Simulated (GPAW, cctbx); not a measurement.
## What do these deviations say about the bonding?

AlNi3, Pm-3m (no. 221), a = 3.5737 Å, b = 3.5737 Å, c = 3.5737 Å, α = 90.00°, β = 90.00°, γ = 90.00°.

```csv
atom,mult.,x,y,z
Ni1,3,0,1/2,1/2
Al1,1,0,0,0
```

The structure was built from the Cu3Au structure type, with a starting volume within about 10 % of a database entry's, and then relaxed; it need not be the stable form.

Absolute values of the static structure factors of the conventional cell from DFT (PBE, GPAW) against free spherical atoms, in electrons:

```csv
hkl,d (Å),free atoms,crystal
010,3.574,14.04,14.22
011,2.527,12.95,13.11
111,2.063,70.19,70.21
020,1.787,65.86,65.80
021,1.598,10.46,10.50
121,1.459,9.85,9.83
022,1.264,53.73,53.80
122,1.191,8.45,8.41
030,1.191,8.45,8.39
031,1.130,8.09,8.08
```

**Question.** Which way does charge move, and which reflections show it best?

Project each element's phase sum on the total phase. |F| rises if density moves to atoms that scatter in phase and falls if it moves to atoms that scatter against it; the rule is for low angles, since changes of shape take over beyond. Where all elements are in phase the terms compete, and the compactness of the donor's and the acceptor's density matters too.

| hkl | Ni in phase | Al in phase | change (e) | (%) |
| --- | --- | --- | --- | --- |
| 010 | +1.0 | -1.0 | +0.17 | +1.2 |
| 011 | +1.0 | -1.0 | +0.16 | +1.3 |
| 111 | +3.0 | +1.0 | +0.01 | 0.0 |
| 020 | +3.0 | +1.0 | -0.05 | -0.1 |
| 021 | +1.0 | -1.0 | +0.04 | +0.4 |
| 121 | +1.0 | -1.0 | -0.02 | -0.2 |
| 022 | +3.0 | +1.0 | +0.07 | +0.1 |
| 122 | +1.0 | -1.0 | -0.03 | -0.4 |

Low-angle reflections that set elements apart and change by more than 0.05 e: 010 and 011. The signs fit a gain of density on Ni and a loss on Al. The best witness is 011, +1.3 %, where Ni enters with +1.0. The real-space density agrees: Voronoi charges Ni -0.08, Al +0.23 e. The shortest bond, Ni–Ni, has Δρ = +0.01 e/Å³ at its midpoint. Limits: a ferromagnetic start is the only order tried, and the real ground state may be antiferromagnetic or insulating.

Measured cost of the runs behind these results (AlNi3), on shared hosts:

| program | run | level | atoms | k-mesh | cutoff | hardware | wall time |
| --- | --- | --- | --- | --- | --- | --- | --- |
| GPAW | relaxation | PBE, spin-polarised | 4 | 6×6×6 | 570 eV | 4 MPI ranks of Arm Neoverse N1 | 72 s |
| GPAW | SCF and density | PBE, spin-polarised | 4 | 7×7×7 | 450 eV | 4 MPI ranks of Arm Neoverse N1 | 28 s |
| cctbx | structure factors | – | – | – | – | 1 thread of Arm Neoverse N1 | 0.42 s |

Each time is that of one step. Some steps read the files of earlier runs, which need not all be listed here.

[Outputs are excerpts: Python notices, other lines and further rows are left out; steps that failed or that the build refused (PBEsol, TPSS) are not shown.]

[Logs are printed without paths, hosts, clocks, repeated set-up lines and the standing remarks that a program may print on its own settings, such as how far it seeks lower states.]
